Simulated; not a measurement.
# Li on Rh(111): change of the work function

Aim: the work function of Rh(111) at several coverages of Li (fcc site), and the dipole that each adsorbate carries.

Main program and level: unnamed code; plane-wave DFT, PBE, built-in PAW.

Report form: the programs' logs are mostly left out.

## Step 1: Set-up

The cell holds 4 atoms: 4 Rh. Its edges and angles: a = 2.687 Å, b = 2.687 Å, c = 24.582 Å, α = 90.0°, β = 90.0°, γ = 60.0°. Vacuum lies along c.

Structure file:

```cif
data_structure
_symmetry_space_group_name_H-M 'P 1'
_symmetry_Int_Tables_number 1
_cell_length_a 2.6870
_cell_length_b 2.6870
_cell_length_c 24.5818
_cell_angle_alpha 90.000
_cell_angle_beta 90.000
_cell_angle_gamma 60.000
_cell_volume 153.70
loop_
_atom_site_label
_atom_site_type_symbol
_atom_site_fract_x
_atom_site_fract_y
_atom_site_fract_z
_atom_site_occupancy
Rh1 Rh 0.00000 0.00000 0.36612 1
Rh2 Rh 0.33333 0.33333 0.45537 1
Rh3 Rh 0.66667 0.66667 0.54463 1
Rh4 Rh 0.00000 0.00000 0.63388 1
```

## Step 2: The clean slab

The bare slab comes first, as the zero from which every change is counted. The two lowest layers are held at bulk places and the upper ones relax. The dipole correction removes the false field that a one-sided slab makes across the periodic vacuum, so each face gets a flat vacuum level of its own.

input.yaml

```yaml
crystal:
  lattice:
    - [2.6870057685, 0.0, 0.0]
    - [1.3435028843, 2.3270152556, 0.0]
    - [0.0, 0.0, 24.5817930688]
  atoms:
    - { symbol: Rh, position: [0.0, 0.0, 0.3661246344] }
    - { symbol: Rh, position: [0.3333333333, 0.3333333333, 0.4553748781] }
    - { symbol: Rh, position: [0.6666666667, 0.6666666667, 0.5446251219] }
    - { symbol: Rh, position: [0.0, 0.0, 0.6338753656] }
kpoints:
  mp_grid: { grid: [12, 12, 1] }
hamiltonian:
  xc: pbe
scf:
  occupations: { method: fermi_dirac, width: 0.1 }
  convergence: { dr2_threshold: 1.0e-08 }
efield:
  axis: 3
  dipole_correction: true
  ramp_position: 0.97
  ramp_width: 0.06
relax:
  f_tol: 0.02
  max_steps: 60
  constraints: [{ sites: [0, 1] }]
output:
  write_potential: true
  write_density: true
  volumetric_format: npy
```

Command:

```sh
> dft run input.yaml --threads 4 --pin off --max-ram 16384MiB --backend cpu --events-out ev --progress --plain --runs-dir out
```

Wall time 9.8 s (4 threads of Arm Neoverse V1, shared host); peak memory 0.47 GiB; 36 s of CPU time.

Step by step:

| step | energy less that of the first step (eV) | largest force component (eV/Å) |
| --- | --- | --- |
| 1 | 0.0000 | 0.0350 |
| 2 | -0.0001 | 0.0224 |
| 3 | -0.0001 | 0.0004 |

Forces are held to the 6 operations that the run works with; a distortion that breaks them can't arise in this run.

This step gave:

```
energy at zero smearing   : -25609.9437 eV
work function, upper face : 5.167 eV
dipole along the normal   : 6.10e-5 e·Å
```

Running mean over 2.194 Å of the planar mean; the ramp of the sawtooth is left out. Table of electron's electrostatic potential energy less the Fermi level by z:

z (Å), electron's electrostatic potential energy less the Fermi level (eV) and a bar from the least value:
```
      3.5        5.2 ##############################
      4.0        5.2 ##############################
      4.5        5.2 ##############################
      5.0        5.2 ##############################
      5.5        5.2 ##############################
      6.0        5.1 ##############################
      6.5        4.9 ##############################
      7.0        4.2 ############################
      7.5        1.0 #######################
      8.0       -5.6 #############
      8.5      -11.0 ####
      9.0      -12.7 #
      9.5      -13.0 #
     10.0      -13.1 
     10.5      -13.1 
     11.0      -13.2 
     11.5      -13.3 
     12.0      -13.3 
     12.5      -13.3 
     13.0      -13.3 
     13.5      -13.2 
     14.0      -13.2 
     14.5      -13.1 
     15.0      -13.0 
     15.5      -12.8 #
     16.0      -11.5 ###
     16.5       -6.6 ###########
     17.0        0.1 ######################
     17.5        3.9 ############################
     18.0        4.8 #############################
     18.5        5.1 ##############################
     19.0        5.1 ##############################
     19.5        5.2 ##############################
     20.0        5.2 ##############################
     20.5        5.2 ##############################
     21.0        5.2 ##############################
     21.5        5.2 ##############################
```

The relaxation took 3 steps and lowered the energy by 1.3e-4 eV; the largest force on the free atoms ends at 4.0e-4 eV/Å.

The work function of the upper face is 5.17 eV.

## Step 3: The covered slab, k-mesh 4×4×1, coverage 0.111 ML

System of this step: Li/Rh(111). The cell holds 37 atoms: 36 Rh and 1 Li. Cell: a = 8.061 Å, b = 8.061 Å, c = 26.882 Å, α = 90.0°, β = 90.0°, γ = 60.0°. Vacuum lies along c.

The clean slab as it ended is repeated in the plane and the adsorbate is set on one face; the cell's size fixes the coverage, and the k-mesh shrinks with it to keep the sampling density about even. Adsorbate and upper layers relax, since the dipole depends on the height.

input.yaml

```yaml
crystal:
  lattice:
    - [8.0610173054, -1.0e-10, 0.0]
    - [4.0305086528, 6.9810457668, 0.0]
    - [0.0, 0.0, 26.8819036967]
  atoms:
    - { symbol: Rh, position: [0.0, 0.0, 0.3347977175] }
    - { symbol: Rh, position: [0.1111111111, 0.1111111111, 0.4164113951] }
    - { symbol: Rh, position: [0.2222222222, 0.2222222222, 0.4978846812] }
    - { symbol: Rh, position: [0.0, 0.0, 0.5793417999] }
    - { symbol: Rh, position: [0.0, 0.3333333333, 0.3347977175] }
    - { symbol: Rh, position: [0.1111111111, 0.4444444444, 0.4164113951] }
    - { symbol: Rh, position: [0.2222222222, 0.5555555556, 0.4978846812] }
    - { symbol: Rh, position: [0.0, 0.3333333333, 0.5793417999] }
    - { symbol: Rh, position: [0.0, 0.6666666667, 0.3347977175] }
    - { symbol: Rh, position: [0.1111111111, 0.7777777778, 0.4164113951] }
    - { symbol: Rh, position: [0.2222222222, 0.8888888889, 0.4978846812] }
    - { symbol: Rh, position: [0.0, 0.6666666667, 0.5793417999] }
    - { symbol: Rh, position: [0.3333333333, 0.0, 0.3347977175] }
    - { symbol: Rh, position: [0.4444444444, 0.1111111111, 0.4164113951] }
    - { symbol: Rh, position: [0.5555555556, 0.2222222222, 0.4978846812] }
    - { symbol: Rh, position: [0.3333333333, 0.0, 0.5793417999] }
    - { symbol: Rh, position: [0.3333333333, 0.3333333333, 0.3347977175] }
    - { symbol: Rh, position: [0.4444444444, 0.4444444444, 0.4164113951] }
    - { symbol: Rh, position: [0.5555555556, 0.5555555556, 0.4978846812] }
    - { symbol: Rh, position: [0.3333333333, 0.3333333333, 0.5793417999] }
    - { symbol: Rh, position: [0.3333333333, 0.6666666667, 0.3347977175] }
    - { symbol: Rh, position: [0.4444444444, 0.7777777778, 0.4164113951] }
    - { symbol: Rh, position: [0.5555555556, 0.8888888889, 0.4978846812] }
    - { symbol: Rh, position: [0.3333333333, 0.6666666667, 0.5793417999] }
    - { symbol: Rh, position: [0.6666666667, 0.0, 0.3347977175] }
    - { symbol: Rh, position: [0.7777777778, 0.1111111111, 0.4164113951] }
    - { symbol: Rh, position: [0.8888888889, 0.2222222222, 0.4978846812] }
    - { symbol: Rh, position: [0.6666666667, 0.0, 0.5793417999] }
    - { symbol: Rh, position: [0.6666666667, 0.3333333333, 0.3347977175] }
    - { symbol: Rh, position: [0.7777777778, 0.4444444444, 0.4164113951] }
    - { symbol: Rh, position: [0.8888888889, 0.5555555556, 0.4978846812] }
    - { symbol: Rh, position: [0.6666666667, 0.3333333333, 0.5793417999] }
    - { symbol: Rh, position: [0.6666666667, 0.6666666667, 0.3347977175] }
    - { symbol: Rh, position: [0.7777777778, 0.7777777778, 0.4164113951] }
    - { symbol: Rh, position: [0.8888888889, 0.8888888889, 0.4978846812] }
    - { symbol: Rh, position: [0.6666666667, 0.6666666667, 0.5793417999] }
    - { symbol: Li, position: [0.1111111111, 0.1111111111, 0.6652022825] }
kpoints:
  mp_grid: { grid: [4, 4, 1] }
hamiltonian:
  xc: pbe
scf:
  occupations: { method: fermi_dirac, width: 0.1 }
  convergence: { dr2_threshold: 1.0e-08 }
efield:
  axis: 3
  dipole_correction: true
  ramp_position: 0.97
  ramp_width: 0.06
relax:
  f_tol: 0.02
  max_steps: 60
  constraints:
    - { sites: [0, 1, 4, 5, 8, 9, 12, 13, 16, 17, 20, 21, 24, 25, 28, 29, 32, 33] }
output:
  write_potential: true
  write_density: true
  volumetric_format: npy
```

The job ended after 6.3 min (4 threads; peak memory 9.3 GiB).

Relaxation path:

| step | energy less that of the first step (eV) | largest force component (eV/Å) |
| --- | --- | --- |
| 1 | 0.0000 | 0.5325 |
| 2 | -0.0550 | 0.0716 |
| 3 | -0.0569 | 0.0174 |

The run keeps the 6 symmetry operations that it works with, so distortions that break them were not tested.

The atoms that moved most (Å):

| atom | dx | dy | dz | length |
| --- | --- | --- | --- | --- |
| Li37 | 0.000 | 0.000 | -0.186 | 0.186 |
| Rh20 | -0.003 | -0.002 | 0.016 | 0.016 |
| Rh32 | 0.003 | -0.002 | 0.016 | 0.016 |
| Rh24 | 0.000 | 0.003 | 0.016 | 0.016 |
| Rh4 | -0.009 | -0.005 | 0.003 | 0.011 |
| Rh8 | 0.000 | 0.011 | 0.003 | 0.011 |
| Rh16 | 0.009 | -0.005 | 0.003 | 0.011 |
| Rh7 | 0.001 | 0.000 | 0.007 | 0.007 |

Final coordinates:

```
Rh Li
1.0
     8.06102    0.00000    0.00000
     4.03051    6.98105    0.00000
     0.00000    0.00000   26.88190
Rh Li
36 1
Direct
  0.00000 0.00000 0.33480
  0.11111 0.11111 0.41641
  0.22221 0.22221 0.49802
  0.99925 0.99925 0.57945
  0.00000 0.33333 0.33480
  0.11111 0.44444 0.41641
  0.22235 0.55549 0.49813
  0.99925 0.33484 0.57945
  0.00000 0.66667 0.33480
  0.11111 0.77778 0.41641
  0.22221 0.88892 0.49802
  0.00001 0.66666 0.57948
  0.33333 0.00000 0.33480
  0.44444 0.11111 0.41641
  0.55549 0.22235 0.49813
  0.33484 0.99925 0.57945
  0.33333 0.33333 0.33480
  0.44444 0.44444 0.41641
  0.55549 0.55549 0.49813
  0.33310 0.33310 0.57993
  0.33333 0.66667 0.33480
  0.44444 0.77778 0.41641
  0.55613 0.88860 0.49776
  0.33310 0.66713 0.57993
  0.66667 0.00000 0.33480
  0.77778 0.11111 0.41641
  0.88892 0.22221 0.49802
  0.66666 0.00001 0.57948
  0.66667 0.33333 0.33480
  0.77778 0.44444 0.41641
  0.88860 0.55613 0.49776
  0.66713 0.33310 0.57993
  0.66667 0.66667 0.33480
  0.77778 0.77778 0.41641
  0.88860 0.88860 0.49776
  0.66666 0.66666 0.57948
  0.11111 0.11111 0.65827
```

Numbers from this step:

```
energy at zero smearing        : -230695.3026 eV
work function, upper face      : 3.541 eV
work function, lower face      : 5.182 eV
dipole along the normal        : 0.5102 e·Å
step between the vacuum levels : -1.641 eV
```

Running mean over 2.194 Å of the planar mean; the ramp of the sawtooth is left out. The electron's electrostatic potential energy less the Fermi level by z:

| z (Å) | electron's electrostatic potential energy less the Fermi level (eV) |
| --- | --- |
| 3.5 | 5.18 |
| 4.0 | 5.18 |
| 4.5 | 5.18 |
| 5.0 | 5.18 |
| 5.5 | 5.16 |
| 6.0 | 5.11 |
| 6.5 | 4.92 |
| 7.0 | 4.18 |
| 7.5 | 0.980 |
| 8.0 | -5.56 |
| 8.5 | -11.0 |
| 9.0 | -12.7 |
| 9.5 | -13.0 |
| 10.0 | -13.1 |
| 10.5 | -13.1 |
| 11.0 | -13.2 |
| 11.5 | -13.3 |
| 12.0 | -13.3 |
| 12.5 | -13.3 |
| 13.0 | -13.3 |
| 13.5 | -13.2 |
| 14.0 | -13.1 |
| 14.5 | -13.1 |
| 15.0 | -13.0 |
| 15.5 | -12.8 |
| 16.0 | -11.6 |
| 16.5 | -7.00 |
| 17.0 | -0.696 |
| 17.5 | 2.72 |
| 18.0 | 3.31 |
| 18.5 | 3.36 |
| 19.0 | 3.45 |
| 19.5 | 3.52 |
| 20.0 | 3.53 |
| 20.5 | 3.54 |
| 21.0 | 3.54 |
| 21.5 | 3.54 |
| 22.0 | 3.54 |
| 22.5 | 3.54 |
| 23.0 | 3.54 |
| 23.5 | 3.54 |

The relaxation took 3 steps and lowered the energy by 0.057 eV; the largest force on the free atoms ends at 0.017 eV/Å.

The covered face has 3.54 eV, -1.63 eV against the clean one; the bare back face has moved by +0.01 eV, a measure of how thin the slab is.

## Step 4: Adsorbate added, k-mesh 6×6×1, coverage 0.25 ML

System of this step: Li/Rh(111). The cell holds 17 atoms: 16 Rh and 1 Li. Its edges and angles: a = 5.374 Å, b = 5.374 Å, c = 26.882 Å, α = 90.0°, β = 90.0°, γ = 60.0°. Vacuum lies along c.

Another coverage, to see how the dipoles act on each other as their distance changes.

input.yaml

```yaml
crystal:
  lattice:
    - [5.374011537, -1.0e-10, 0.0]
    - [2.6870057685, 4.6540305112, 0.0]
    - [0.0, 0.0, 26.8819036967]
  atoms:
    - { symbol: Rh, position: [0.0, 0.0, 0.3347977175] }
    - { symbol: Rh, position: [0.1666666667, 0.1666666667, 0.4164113951] }
    - { symbol: Rh, position: [0.3333333333, 0.3333333333, 0.4978846812] }
    - { symbol: Rh, position: [0.0, 0.0, 0.5793417999] }
    - { symbol: Rh, position: [0.0, 0.5, 0.3347977175] }
    - { symbol: Rh, position: [0.1666666667, 0.6666666667, 0.4164113951] }
    - { symbol: Rh, position: [0.3333333333, 0.8333333333, 0.4978846812] }
    - { symbol: Rh, position: [0.0, 0.5, 0.5793417999] }
    - { symbol: Rh, position: [0.5, 0.0, 0.3347977175] }
    - { symbol: Rh, position: [0.6666666667, 0.1666666667, 0.4164113951] }
    - { symbol: Rh, position: [0.8333333333, 0.3333333333, 0.4978846812] }
    - { symbol: Rh, position: [0.5, 0.0, 0.5793417999] }
    - { symbol: Rh, position: [0.5, 0.5, 0.3347977175] }
    - { symbol: Rh, position: [0.6666666667, 0.6666666667, 0.4164113951] }
    - { symbol: Rh, position: [0.8333333333, 0.8333333333, 0.4978846812] }
    - { symbol: Rh, position: [0.5, 0.5, 0.5793417999] }
    - { symbol: Li, position: [0.1666666667, 0.1666666667, 0.6652022825] }
kpoints:
  mp_grid: { grid: [6, 6, 1] }
hamiltonian:
  xc: pbe
scf:
  occupations: { method: fermi_dirac, width: 0.1 }
  convergence: { dr2_threshold: 1.0e-08 }
efield:
  axis: 3
  dipole_correction: true
  ramp_position: 0.97
  ramp_width: 0.06
relax:
  f_tol: 0.02
  max_steps: 60
  constraints: [{ sites: [0, 1, 4, 5, 8, 9, 12, 13] }]
output:
  dos: { projected: true, e_range: [-8, 4] }
  write_potential: true
  write_density: true
  volumetric_format: npy
  elf: true
```

Run time: 1.7 min. Hardware: 4 threads; peak memory 2.7 GiB; 6.7 min of CPU time.

The steps of the relaxation:

| step | energy less that of the first step (eV) | largest force component (eV/Å) |
| --- | --- | --- |
| 1 | 0.0000 | 0.7454 |
| 2 | -0.1095 | 0.1471 |
| 3 | -0.1163 | 0.0452 |
| 4 | -0.1170 | 0.0135 |

Forces are held to the 6 operations that the run works with; a distortion that breaks them can't arise in this run.

The atoms that moved most (Å):

| atom | dx | dy | dz | length |
| --- | --- | --- | --- | --- |
| Li17 | 0.000 | 0.000 | -0.250 | 0.250 |
| Rh16 | 0.000 | 0.000 | 0.061 | 0.061 |
| Rh15 | 0.000 | 0.000 | -0.029 | 0.029 |
| Rh8 | 0.000 | 0.018 | 0.007 | 0.020 |
| Rh4 | -0.016 | -0.009 | 0.007 | 0.020 |
| Rh12 | 0.016 | -0.009 | 0.007 | 0.020 |
| Rh3 | 0.001 | 0.001 | 0.019 | 0.019 |
| Rh11 | -0.001 | 0.001 | 0.019 | 0.019 |

The relaxed structure:

```
Rh Li
1.0
     5.37401    0.00000    0.00000
     2.68701    4.65403    0.00000
     0.00000    0.00000   26.88190
Rh Li
16 1
Direct
  0.00000 0.00000 0.33480
  0.16667 0.16667 0.41641
  0.33351 0.33351 0.49859
  0.99801 0.99801 0.57960
  0.00000 0.50000 0.33480
  0.16667 0.66667 0.41641
  0.33351 0.83298 0.49859
  0.99801 0.50397 0.57960
  0.50000 0.00000 0.33480
  0.66667 0.16667 0.41641
  0.83298 0.33351 0.49859
  0.50397 0.99801 0.57960
  0.50000 0.50000 0.33480
  0.66667 0.66667 0.41641
  0.83333 0.83333 0.49681
  0.50000 0.50000 0.58162
  0.16667 0.16667 0.65591
```

Numbers from this step:

| Property | Result |
| --- | --- |
| energy at zero smearing | -102645.4597 eV |
| work function, upper face | 2.340 eV |
| work function, lower face | 5.175 eV |
| dipole along the normal | 0.3919 e·Å |
| step between the vacuum levels | -2.835 eV |

The density of states has structure finer than the step of the table below, so its rows give means over 0.25 eV, whole bins alone (the curve runs from -8 to 1.98 eV). Peaks (eV: height): -4.270: 39.5, -2.770: 85.6, -2.680: 53.9, -2.620: 41.3, -2.350: 44.0, -1.680: 47.3, 0.090: 44.1.

Table of density of states by energy, zero at the Fermi level; means over each step:

energy (eV), density of states (states/eV a cell) and a bar:
```
    -7.75        0.0 
    -7.50        0.1 
    -7.25        0.8 #
    -7.00        0.9 #
    -6.75        1.0 #
    -6.50        1.1 #
    -6.25        1.7 #
    -6.00        4.0 ###
    -5.75        9.9 #######
    -5.50       20.6 ##############
    -5.25       24.8 #################
    -5.00       28.5 ####################
    -4.75       22.0 ###############
    -4.50       23.1 ################
    -4.25       23.8 ################
    -4.00       17.0 ############
    -3.75       19.0 #############
    -3.50       17.9 ############
    -3.25       18.7 #############
    -3.00       26.9 ###################
    -2.75       43.6 ##############################
    -2.50       30.4 #####################
    -2.25       28.5 ####################
    -2.00       25.7 ##################
    -1.75       22.2 ###############
    -1.50       26.1 ##################
    -1.25       18.7 #############
    -1.00       23.8 ################
    -0.75       29.0 ####################
    -0.50       28.3 ###################
    -0.25       21.1 ###############
     0.00       26.0 ##################
     0.25       33.0 #######################
     0.50       27.9 ###################
     0.75       17.5 ############
     1.00        7.7 #####
     1.25        2.0 #
     1.50        8.8 ######
     1.75        7.8 #####
```

Projected DOS per atom over height of the atomic layer and energy from the Fermi level. Layers: Rh4 Rh4 Rh4 Rh4 Li from below.

Ten even steps from '0' (0.00 states/eV) to '9' (2.31 states/eV), each cell a mean:
```
11112
00002
33331
79860
75570
86680
85570
75670
74470
96690
99890
56650
45550
54450
56660
49940
28720
02200
00000
00000
00000
00000
```
Columns: height of the atomic layer (Å) from 9 to 17.6; rows upwards: energy from the Fermi level (eV) from -7.96 to 1.95.

ELF in the ca plane at fractional y = 0.167, with atoms of Rh and Li within 0.2 Å of it. It is the smooth field of the valence electrons, not physical close to the nuclei.

Values in units of 1e-1, 8 rows by 16 columns, each cell a mean:
```
4.0 2.4 2.4 2.4 3.4 3.1 3.0 3.7 2.9 1.7 0.7 0.2 0.0 0.0 0.0 0.0
2.7 2.4 4.7 3.3 2.6 2.4 2.3 2.6 2.5 2.0 0.7 0.2 0.0 0.0 0.0 0.0
2.7 2.7 7.2 4.7 2.6 2.1 2.1 2.8 2.5 1.4 0.5 0.1 0.0 0.0 0.0 0.0
2.7 2.4 4.9 3.3 2.5 2.3 2.3 2.7 2.5 1.9 0.7 0.2 0.0 0.0 0.0 0.0
4.0 2.4 2.4 2.4 3.4 3.1 3.0 3.6 2.9 1.8 0.7 0.2 0.0 0.0 0.0 0.0
2.6 2.4 4.8 3.3 2.6 2.4 2.2 2.7 2.1 1.9 0.1 0.1 0.0 0.0 0.0 0.0
2.7 2.7 7.2 4.6 2.6 2.1 2.1 3.1 3.0 8.5 0.1 0.1 0.0 0.0 0.0 0.0
2.7 2.4 4.9 3.3 2.5 2.3 2.3 2.8 2.0 2.2 0.1 0.1 0.0 0.0 0.0 0.0
```
Columns run along c (16.0 Å, from fractional 0.32 to 0.92 of the cell), rows up along a (5.4 Å). Atoms in or near the plane, at fractional coordinates: Rh at (0.42, 0.17), Rh at (0.42, 0.67), Li at (0.66, 0.17).

Valence density in the ca plane at fractional y = 0.167, with atoms of Rh and Li within 0.2 Å of it. It is the smooth field of the valence electrons, not physical close to the nuclei.

Ten steps, logarithmic in the rise over the least value, from '0' (0 e/Å³) to '9' (13 e/Å³), each cell a mean:
```
56532223222355532345532100000000000000000000
55432233322345532345532100000000000000000000
34322356642234322234321100000000000000000000
22223589863222221222221000000000000000000000
22223699963222211122211000000000000000000000
23223588853222221223221000000000000000000000
44432356532234432234431100000000000000000000
55532223322345532345532100000000000000000000
55432233322345532345532100000000000000000000
34322356642234322233321111000000000000000000
22223589863222221222221256400000000000000000
22223699963222211122221278600000000000000000
23223588853222221222221146300000000000000000
44432356532234432234432110000000000000000000
```
Columns run along c (16.0 Å, from fractional 0.32 to 0.92 of the cell), rows up along a (5.4 Å). Atoms in or near the plane, at fractional coordinates: Rh at (0.42, 0.17), Rh at (0.42, 0.67), Li at (0.66, 0.17).

Electrostatic potential energy in the ca plane at fractional y = 0.167, with atoms of Rh and Li within 0.2 Å of it. With pseudopotentials it is smooth inside the atoms' cores, unlike the true potential.

Ten even steps from '0' (-50 eV) to '9' (9 eV), each cell a mean:
```
53589988899854579864589999999999999999999999
54689988899864579864589999999999999999999999
87889742479987789987899999999999999999999999
99998400038999999999999999999999999999999999
99998200028999999999999999999999999999999999
98898500048998999998999999999999999999999999
76789854579876789976789999999999999999999999
54589988899864579864589999999999999999999999
54689988899864579864589999999999999999999999
87889742479987789987899987899999999999999999
99998400038999999999999854689999999999999999
99998200028999999999999742589999999999999999
98998400048998999999999865689999999999999999
76789853589977789987789988899999999999999999
```
Columns run along c (16.0 Å, from fractional 0.32 to 0.92 of the cell; values clipped at the 3rd and 97th percentile), rows up along a (5.4 Å). Atoms in or near the plane, at fractional coordinates: Rh at (0.42, 0.17), Rh at (0.42, 0.67), Li at (0.66, 0.17).

The relaxation took 4 steps and lowered the energy by 0.12 eV; the largest force on the free atoms ends at 0.013 eV/Å.

By hand: a sheet of dipoles makes a step −p/(ε₀A) in the electron's potential. With e/ε₀ = 180.95 V·Å, p = 0.3919 e·Å and A = 25.01 Å², that is −180.95 × (0.3919) / 25.01 = -2.835 eV, and the two vacuum levels of the run differ by -2.835 eV.

The covered face has 2.34 eV, -2.83 eV against the clean one; the bare back face has moved by +0.01 eV, a measure of how thin the slab is.

[end of part 1 of 2]

[Logs are printed without paths, hosts, clocks, repeated set-up lines and the standing remarks that a program may print on its own settings, such as how far it seeks lower states.]

[Hosts, paths, dates, database ids (printed as entryN), source tags and the programs' standing remarks are cut or masked in the printed files.]

[Maps of the electrostatic potential energy from the program leave out the sawtooth potential of an applied field or a dipole correction, so their vacuum need not be flat; planar profiles and work functions include it.]

[The density of states shown here was stored with 400 of the rows of the run's finer table, so its peaks can read low, often by over a quarter, or be missed, and its means over a window can be off by a tenth or more.]
